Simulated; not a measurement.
**Magnetoresistance across the layers: Al(100) / 2 Fe(100) / 4 Al(100) / 2 Fe(100) / Al(100)**

Wanted: ballistic GMR of Al(100) / 2 Fe(100) / 4 Al(100) / 2 Fe(100) / Al(100) and its neighbours in thickness.

Method: plane-wave DFT, PBE, PAW files, collinear spin; ballistic transport by layer matching (Landauer), zero bias; PAW set soft_1.

In doubt: warnings of the run leave room for a lower electronic state, so energies may not be the lowest and differences between runs may mislead.

### 1. Starting point

The cell holds 16 atoms: 12 Al and 4 Fe. Its edges and angles: a = 2.862 Å, b = 2.862 Å, c = 30.037 Å, α = 90.0°, β = 90.0°, γ = 90.0°. It derives from Al and Fe. Regions: lead, 8 atoms (8 Al); films, 8 atoms (4 Fe and 4 Al). The structure is stacked along c, and the current runs across the ab planes.

### 2. Parallel, 4-layer spacer

Two magnetic films with parallel starting moments sit in the lead. A narrow smearing and a dense mesh are used since the coupling energy is a small difference of large numbers. Energies from -0.27 to 0.27 eV in steps of 0.036 eV cover the slope of the Fermi function at 300 K, so the program can form a conductance.

input.yaml reads:

```yaml
crystal:
  lattice:
    - [2.862347037, 0.0, 0.0]
    - [0.0, 2.862347037, 0.0]
    - [0.0, 0.0, 30.0374680224]
  atoms:
    - { symbol: Al, position: [0.0, 0.0, 0.0336910055] }
    - { symbol: Al, position: [0.5, 0.5, 0.1010730165] }
    - { symbol: Al, position: [0.0, 0.0, 0.1684550274] }
    - { symbol: Al, position: [0.5, 0.5, 0.2358370384] }
    - { symbol: Fe, position: [0.0, 0.0, 0.2934550274], spin: 3.0 }
    - { symbol: Fe, position: [0.5, 0.5, 0.3413089945], spin: 3.0 }
    - { symbol: Al, position: [0.0, 0.0, 0.3989269835] }
    - { symbol: Al, position: [0.5, 0.5, 0.4663089945] }
    - { symbol: Al, position: [0.0, 0.0, 0.5336910055] }
    - { symbol: Al, position: [0.5, 0.5, 0.6010730165] }
    - { symbol: Fe, position: [0.0, 0.0, 0.6586910055], spin: 3.0 }
    - { symbol: Fe, position: [0.5, 0.5, 0.7065449726], spin: 3.0 }
    - { symbol: Al, position: [0.0, 0.0, 0.7641629616] }
    - { symbol: Al, position: [0.5, 0.5, 0.8315449726] }
    - { symbol: Al, position: [0.0, 0.0, 0.8989269835] }
    - { symbol: Al, position: [0.5, 0.5, 0.9663089945] }
magnetization:
  spin_polarized: true
kpoints:
  mp_grid: { grid: [14, 14, 1] }
hamiltonian:
  xc: pbe
  pseudopotentials: { kind: paw, paw: { folder: soft_1 } }
scf:
  occupations: { method: fermi_dirac, width: 0.05 }
output:
  transmission:
    leads: [[0, 1]]
    kmesh: [22, 22]
    e_range: [-0.27, 0.27]
    de: 0.036
  write_potential: true
  write_density: true
  volumetric_format: npy
```

On the command line:

```bash
> dft run input.yaml --threads 8 --pin off --max-ram 15360MiB --backend cpu --events-out ev --progress --plain --runs-dir out
```

Numbers of over 12 decimals in the logs are rounded to 6 here.

Log:

```text
Engine: dft, x86_64-unknown-linux-gnu
Pseudopotentials: kind: paw
Pseudopotential: Al, paw, valence charge 3, recommended cutoff 420 eV (normal), soft_1/Al.paw
Pseudopotential: Fe, paw, valence charge 16, recommended cutoff 420 eV (normal), soft_1/Fe.paw
Functional definition: PBE
  parameter kappa = 0.804
  parameter beta = 0.066725
  exchange = pbe_x(kappa = kappa, mu = beta*pi^2/3)
  correlation = pbe_c(beta = beta)
Crystal: 16 atoms, lattice volume = 246.098 Å³
Basis set: ecut = 420 eV, 4809 PW (Γ)
Bands: 72, of which v1, the nominal top of the filled ones, is band 50 counted from 1 (49 counted from 0)
Symmetry: 16 space group operations
Space group: P4/nmm (ITA 129), of the structure as read, at distance tolerance 6.3e-5 Å
Magnetic group: BNS 129.411 (UNI 1071), of the structure as read, at distance tolerance 6.3e-5 Å
k-points: 36 of 196
Non-local potential: Al, projectors of the file, l = 0: 2, l = 1: 2, l = 2: 1
Non-local potential: Fe, projectors of the file, l = 0: 3, l = 1: 2, l = 2: 3, l = 3: 1
PAW form: soft (Blöchl's): semilocal exchange-correlation on the pseudo side does not see the compensation charge
PAW one-centre angular grid: Al, 110 points (default); XC on 64 Gauss nodes
PAW one-centre angular grid: Fe, 590 points (default); XC on 64 Gauss nodes
Initial density: superposition of atomic densities (chi_scale 0.1, normalization cell)
Starting moments: Σ|m| = 12 μB on 4 of 16 sites
Initial wavefunctions: pseudopotential atomic-orbital guess
Functional: x = pbe(κ = 0.804, μ = 0.219515), c = pbe(β = 0.066725)
SCF iter   1: F=—  HF=-24370.836776 eV  |F-HF|=—  |Δ(HF+E_count)|=         —  Δρ=4.26e-2 (↑4.26e-2 ↓2.63e-2)  dr2=6.64e0  dr2_m=2.09e0  M=8.148 μB ∫|m|=9.067 μB  β_m=0.30  ethr=3.10e-3  ⟨swp⟩=7.6  Hψ=22075  notcnv=0  defer=33
Mixer restart at iter 1: flushing history
preconditioner: auto → Kerker (q_TF=auto, 2.348 Å⁻¹)  [metal: Δε(μ)=0.004 eV  Ē_g=6.152 eV  σ=0.050 eV  W_gap=0.02  n_scr=50 (ndim 8)  ℏωp=19.5 eV  f_vac=0.000  D(μ)=12.71/eV (n_scr^D=112)]
spin=Collinear: Kerker preconditioning applied to the charge; magnetization (m = ρ↑ − ρ↓) channel mixes plain (no charge-response kernel on spin).
SCF iter   2: F=—  HF=-24370.314464 eV  |F-HF|=—  |Δ(HF+E_count)|=   5.22e-1  Δρ=2.69e-2 (↑1.78e-2 ↓2.69e-2)  dr2=9.34e0  dr2_m=8.86e-1  M=8.126 μB ∫|m|=9.171 μB  β_m=0.49  ethr=3.10e-3  ⟨swp⟩=2.0  Hψ=6844  notcnv=0  defer=482
SCF iter   3: F=—  HF=-24371.953499 eV  |F-HF|=—  |Δ(HF+E_count)|=    1.64e0  Δρ=2.15e-2 (↑1.09e-2 ↓2.15e-2)  dr2=1.18e1  dr2_m=4.42e-1  M=7.798 μB ∫|m|=8.984 μB  β_m=0.64  ethr=3.10e-3  ⟨swp⟩=2.2  Hψ=6001  notcnv=0  defer=496
SCF iter   4: F=—  HF=-24373.064058 eV  |F-HF|=—  |Δ(HF+E_count)|=    1.11e0  Δρ=2.20e-2 (↑2.20e-2 ↓1.08e-2)  dr2=9.83e0  dr2_m=7.53e-2  M=7.686 μB ∫|m|=9.032 μB  β_m=0.56  ethr=3.10e-3  ⟨swp⟩=2.7  Hψ=8153  notcnv=0  defer=654
SCF iter   5: F=—  HF=-24372.392032 eV  |F-HF|=—  |Δ(HF+E_count)|=   6.72e-1  Δρ=9.45e-3 (↑1.82e-3 ↓9.45e-3)  dr2=2.53e-1  dr2_m=6.05e-2  M=7.679 μB ∫|m|=9.045 μB  β_m=0.78  ethr=3.10e-3  ⟨swp⟩=2.5  Hψ=7898  notcnv=0  defer=658
SCF iter   6: F=—  HF=-24372.559559 eV  |F-HF|=—  |Δ(HF+E_count)|=   1.68e-1  Δρ=4.84e-3 (↑4.84e-3 ↓1.94e-3)  dr2=4.87e-2  dr2_m=2.32e-2  M=7.923 μB ∫|m|=9.287 μB  β_m=0.89  ethr=2.53e-4  ⟨swp⟩=2.7  Hψ=8752  notcnv=0  defer=628
SCF iter   7: F=—  HF=-24372.548895 eV  |F-HF|=—  |Δ(HF+E_count)|=   1.07e-2  Δρ=2.53e-3 (↑2.53e-3 ↓1.24e-3)  dr2=8.61e-2  dr2_m=1.13e-3  M=7.958 μB ∫|m|=9.353 μB  β_m=0.95  ethr=4.87e-5  ⟨swp⟩=2.0  Hψ=7235  notcnv=0  defer=628
SCF iter   8: F=—  HF=-24372.546912 eV  |F-HF|=—  |Δ(HF+E_count)|=   1.98e-3  Δρ=2.01e-3 (↑2.01e-3 ↓1.34e-3)  dr2=2.73e-2  dr2_m=2.90e-4  M=7.973 μB ∫|m|=9.377 μB  β_m=0.65  ethr=4.87e-5  ⟨swp⟩=2.0  Hψ=7732  notcnv=0  defer=628
SCF iter   9: F=—  HF=-24372.544289 eV  |F-HF|=—  |Δ(HF+E_count)|=   2.62e-3  Δρ=2.04e-4 (↑1.15e-4 ↓2.04e-4)  dr2=6.00e-4  dr2_m=1.98e-5  M=7.975 μB ∫|m|=9.382 μB  β_m=0.81  ethr=2.73e-5  ⟨swp⟩=2.0  Hψ=7448  notcnv=0  defer=628
SCF iter  10: F=—  HF=-24372.544347 eV  |F-HF|=—  |Δ(HF+E_count)|=   5.76e-5  Δρ=4.57e-5 (↑3.08e-5 ↓4.57e-5)  dr2=3.42e-5  dr2_m=1.81e-7  M=7.979 μB ∫|m|=9.388 μB  β_m=0.86  ethr=6.00e-7  ⟨swp⟩=1.6  Hψ=6066  notcnv=0  defer=628
SCF iter  11: F=—  HF=-24372.544348 eV  |F-HF|=—  |Δ(HF+E_count)|=   1.71e-6  Δρ=1.92e-5 (↑7.57e-6 ↓1.92e-5)  dr2=3.25e-6  dr2_m=1.28e-7  M=7.979 μB ∫|m|=9.388 μB  β_m=0.93  ethr=3.42e-8  ⟨swp⟩=1.8  Hψ=6274  notcnv=0  defer=628
SCF iter  12: F=—  HF=-24372.544349 eV  |F-HF|=—  |Δ(HF+E_count)|=   1.10e-7  Δρ=9.07e-6 (↑5.90e-6 ↓9.07e-6)  dr2=1.03e-6  dr2_m=7.95e-9  M=7.979 μB ∫|m|=9.388 μB  β_m=0.89  ethr=3.25e-9  ⟨swp⟩=2.0  Hψ=6656  notcnv=0  defer=628
SCF iter  13: F=—  HF=-24372.544349 eV  |F-HF|=—  |Δ(HF+E_count)|=   6.90e-9  Δρ=4.01e-6 (↑2.45e-6 ↓4.01e-6)  dr2=1.02e-7  dr2_m=2.38e-9  M=7.979 μB ∫|m|=9.388 μB  β_m=0.95  ethr=1.03e-9  ⟨swp⟩=1.2  Hψ=5363  notcnv=0  defer=628
SCF iter  14: F=—  HF=-24372.544349 eV  |F-HF|=—  |Δ(HF+E_count)|=  8.73e-11  Δρ=1.04e-6 (↑5.64e-7 ↓1.04e-6)  dr2=6.75e-9  dr2_m=1.51e-10  M=7.979 μB ∫|m|=9.388 μB  β_m=0.93  ethr=1.02e-10  ⟨swp⟩=1.9  Hψ=6068  notcnv=0  defer=628
SCF iter  15: F=-24372.544349 eV  HF=-24372.544349 eV  |F-HF|=1.75e-9  |Δ(HF+E_count)|=  5.82e-11  Δρ=4.19e-7 (↑4.19e-7 ↓2.93e-7)  dr2=1.42e-9  dr2_m=4.27e-11  M=7.979 μB ∫|m|=9.388 μB  ethr=6.75e-12  ⟨swp⟩=9.8  Hψ=20476  notcnv=0
SCF 1 converged in 15 iterations: F = -24372.544349 eV  dr2 = 1.42e-9
  greatest PAW one-centre occupation: 1.001 electrons in one spin orbital (limit 2), on the Fe atom at site 11 (counted from 0), in its partial waves of l = 1
WARN: an SCF from antiferromagnetic starting moments (0.00, 0.00, 0.00, 0.00, -3.00, -3.00, 0.00, 0.00, 0.00, 0.00, 3.00, 3.00, 0.00, 0.00, 0.00, 0.00 Bohr magnetons, atom by atom) was not made, by what the run has read of turns of its moments that order reads lower: the deck asks for what bars it, or types moments that do (magnetization.spin_polarized, in the input reference, names some of the keys), or the run goes [...]
transmission: 620 of 6084 steps passed
transmission: 1228 of 6084 steps passed
[...]
transmission: 6084 of 6084 steps passed
SCF converged after 15 iterations
Magnetization: 7.9792 μB (53.9896 up, 46.0104 down)
Absolute magnetization: 9.3939 μB (∫|ρ↑−ρ↓|, with the PAW one-centre terms)
Spin contamination: 0.6334 ħ² per cell (⟨S²⟩ above its minimum at these occupations)
Per-site moments (μB) at R_I (Å): [(0.00177579, 1.180718), (-0.000381026, 1.180718), (0.00170762, 1.180718), (-0.051989, 1.098508), (2.112524, 1.024020), (2.106612, 1.024020), (-0.053543, 1.098508), (-0.011742, 1.180718), (-0.011742, 1.180718), (-0.053543, 1.098508), (2.106612, 1.024020), (2.112524, 1.024020), (-0.051989, 1.098508), (0.00170762, 1.180718), (-0.000381026, 1.180718), (0.00177579, 1.180718)]
Free energy (F): -24372.544349 eV
Harris-Foulkes:  -24372.544349 eV  (|F-HF|=1.75e-9)
Internal energy: -24372.460336 eV  (E = F + TS)
E sigma→0 (E₀):  -24372.502342 eV
Entropy (-TS):   -0.084013 eV (-5.251 meV/atom)
Fermi energy:    9.684487 eV
--- Per-component energies (eV) ---
  E_band       = -1212.988383
  E_kinetic    = 1589.146274
  E_local      = -47053.186290  (includes V_loc(G=0)·N_el)
  E_nonlocal   = 1281.332551
  E_hartree    = 22616.318714
  E_xc         = -891.995184
  E_vxc        = -914.740233  (∫ρ·V_xc dr)
  E_paw        = -11163.421447  (= ΣΔE_a)
  E_vpaw       = -1348.164636  (= ΣTr[D̂ρ^β])
  E_aug_tail   = -0.004127  (compensation charges beyond the density's cutoff)
  E_ewald      = 9249.349174
  E_smearing   = -0.084013  (= −TS)
  E_closure    = 0.000000  (closes the sum)
  Σ components = -24372.544349   (vs F -24372.544349, Δ=0.00e0)
--- Band table (eV; the first three rows and the last of 72) ---
  k-point 0 ↑: bands = [... 46 lower, 8.7965, 8.7965, 9.2124, 9.2358, 9.2358, 10.1895, 10.3876, 12.6361, ... 18 higher]
  k-point 1 ↑: bands = [... 46 lower, 8.8562, 8.8562, 9.2094, 9.2094, 9.2562, 10.2878, 10.4767, 12.7254, ... 18 higher]
  k-point 2 ↑: bands = [... 46 lower, 8.9777, 8.9777, 9.1470, 9.1470, 9.3803, 10.5348, 10.7101, 11.4053, ... 18 higher]
  k-point 35 ↓: bands = [... 46 lower, 9.3214, 9.3214, 9.4706, 9.4706, 9.6504, 9.6504, 9.7328, 9.7328, ... 18 higher]
--- Transmission ---
  basis      : 69 plane waves across, 39 finite elements along
  points     : 78, standing for a mesh of 22 x 22
  filling    : by the input's occupations and mesh, since the crystals that have channels conduct as metals do. If one of these is a semiconductor, that mesh has misplaced its level
  energies   : 16 from -0.270000 to 0.270000 eV about the Fermi level, 0.036000 eV apart; the leads are filled to 0.000000 eV, and channels, transmission and decay are at 0.018000 eV
  crystal 0  : Al1, at the sites [0, 1], period 2.0240 Å, over 16.19 Å; its Hamiltonian steps by up to 18.7 meV
    offset         : up to 0.0000 Å between an atom of the period and one for which it stands
    filled         : 15.3 meV under the level at which it is neutral
    channels       : 1.688017e0 up, 1.688017e0 down
    conductance    : 1.5717e15 S/m² at 300 K; may be off by some 0.0 % by where its bands' edges are placed, 6.2 % from the k-mesh, 0.2 % from the distance to neutral
    slowest decay  : 0.0300 /Å at (0.5000, 0.4545)
  junction   : crystal 0 to crystal 0, 0.70 to 28.71 Å
    transmission   : 4.723910e-1 up, 3.572660e-1 down
    conductance    : 3.8687e14 S/m² at 300 K (4.3098e14 on every other point, 3.8781e14 on every other energy)
    error estimate : 0.2 % from the energy spacing and 0.0 % from band edges of the leads and from resonances (wavevectors taken as independent; lower de), 12.1 % from the k-mesh, 17.8 % from the steps of its leads' Hamiltonians or their offsets (lay more layers), 0.0 % from the distance to neutral
    resistance     : 1.9354e-3 Ω µm² beyond half of each lead's own
```

The job ended after 2 min (8 threads of Intel Xeon at 2.70GHz, shared host; peak memory 1.6 GiB; 11 min of CPU time).

Numbers from this step:

```yaml
free_energy: -24372.5443 eV
energy_at_zero_smearing: -24372.5023 eV
fermi_energy: 9.684 eV
magnetization: 7.979 μB
absolute_magnetization: 9.394 μB
cell_area: 8.193 Å²
step_of_the_lead_s_potential: 18.7 meV
ballistic_conductance_of_the_lead: 1.57e15 S/m²
estimated_errors_of_the_lead_s_conductance: 0, 6.2, 0.2 % (band edges, k-mesh, distance from neutral)
lead_conductance_per_cell: 1.662 G₀
conductance_of_the_junction: 3.87e14 S/m²
junction_conductance_per_cell: 0.4091 G₀
estimated_errors_of_the_junction_s_conductance: 0.2, 0, 12.1, 17.8, 0 % (energy step, band edges, k-mesh, leads' steps, distance from neutral)
area_resistance_that_the_stack_adds_contact_term_taken_off_spin_by_spin: 1.935 fΩ m²
```

Per spin. The transmission, zone mean by energy, zero at the Fermi level:

```csv
energy (eV),T up,T down
-0.270,0.395,0.419
-0.234,0.398,0.426
-0.198,0.445,0.457
-0.162,0.424,0.411
-0.126,0.441,0.388
-0.090,0.455,0.393
-0.054,0.434,0.359
-0.018,0.463,0.356
0.018,0.472,0.357
0.054,0.448,0.348
0.090,0.480,0.344
0.126,0.512,0.333
0.162,0.523,0.313
0.198,0.514,0.267
0.234,0.512,0.221
0.270,0.534,0.214
```

Per spin. Open channels, zone mean against energy, zero at the Fermi level:

```csv
energy (eV),lead up,lead down
-0.270,1.54,1.54
-0.234,1.54,1.54
-0.198,1.58,1.55
-0.162,1.66,1.63
-0.126,1.65,1.65
-0.090,1.61,1.61
-0.054,1.64,1.64
-0.018,1.69,1.69
0.018,1.69,1.69
0.054,1.62,1.62
0.090,1.65,1.65
0.126,1.65,1.65
0.162,1.67,1.67
0.198,1.62,1.63
0.234,1.63,1.62
0.270,1.64,1.63
```

Transmission over k1 and k2. At -0.0180 eV from the Fermi level (the log's summary may quote the solved energy on the other side of it), spin up.

Ten even steps from '0' (0.00) to '9' (1.99):
```
0755566542545245665557
9533442140000041244335
9536100001000100001635
6541002000000000200145
3640000000000000000046
1620200004000400002026
1510000001222100000015
1440000011232110000044
2201004112343211400102
0500000223444322000005
0400000234444432000004
0500000223444322000005
2201004112343211400102
1440000011232110000044
1510000001222100000015
1620200004000400002026
3640000000000000000046
6541002000000000200145
9536100001000100001635
9533442140000041244335
0755566542545245665557
9099631112000211136990
```
Columns: k1 (b1) from -0.5 to 0.455; rows upwards: k2 (b2) from -0.5 to 0.455.

Open channels over k1 and k2. At -0.0180 eV from the Fermi level (the log's summary may quote the solved energy on the other side of it), spin up.

Ten even steps from '_' (0.00) to '@' (4.00):
```
__@@####++++++++++++++++++++++++++++++####@@
@@######++++++++++++::::::++++++++++++######
++########++++::::::::::::::::::++++########
++++++####++::::::::::::::::::::::++####++++
++++++++++::::::::++++++++++::::::::++++++++
++++++++::::::++++++++++++++++++::::::++++++
++++++::::::++::::::::::::::::::++::::::++++
++++++::::::++::::::::::::::::::++::::::++++
++++++::::++++::::::::::::::::::++++::::++++
++++::::::++++::::::::::::::::::++++::::::++
++++::::::++++::::::::::::::::::++++::::::++
++++::::::++++::::::::::::::::::++++::::::++
++++++::::++++::::::::::::::::::++++::::++++
++++++::::::++::::::::::::::::::++::::::++++
++++++::::::++::::::::::::::::::++::::::++++
++++++++::::::++++++++++++++++++::::::++++++
++++++++++::::::::++++++++++::::::::++++++++
++++++####++::::::::::::::::::::::++####++++
++########++++::::::::::::::::::++++########
@@######++++++++++++::::::++++++++++++######
__@@####++++++++++++++++++++++++++++++####@@
@@__@@++++++++++++++++++++++++++++++++++@@__
```
Columns: k1 (b1) from -0.5 to 0.455; rows upwards: k2 (b2) from -0.5 to 0.455.

The lead's potential steps by 19 meV from period to period, small in itself. The program estimates the junction's conductance to 12 % from the k-mesh, 0 % from the leads' distance from neutral and 18 % from their steps.

By hand: 1/G − 1/G_lead = 1/0.3869 − 1/1.572 = 1.95 fΩ m² with G in 10¹⁵ S/m².

(Part 1 of 3 ends here.)

[Logs are printed without paths, hosts, clocks, repeated set-up lines and the standing remarks that a program may print on its own settings, such as how far it seeks lower states.]

[Hosts, paths, dates, database ids (printed as entryN), source tags and the programs' standing remarks are cut or masked in the printed files.]
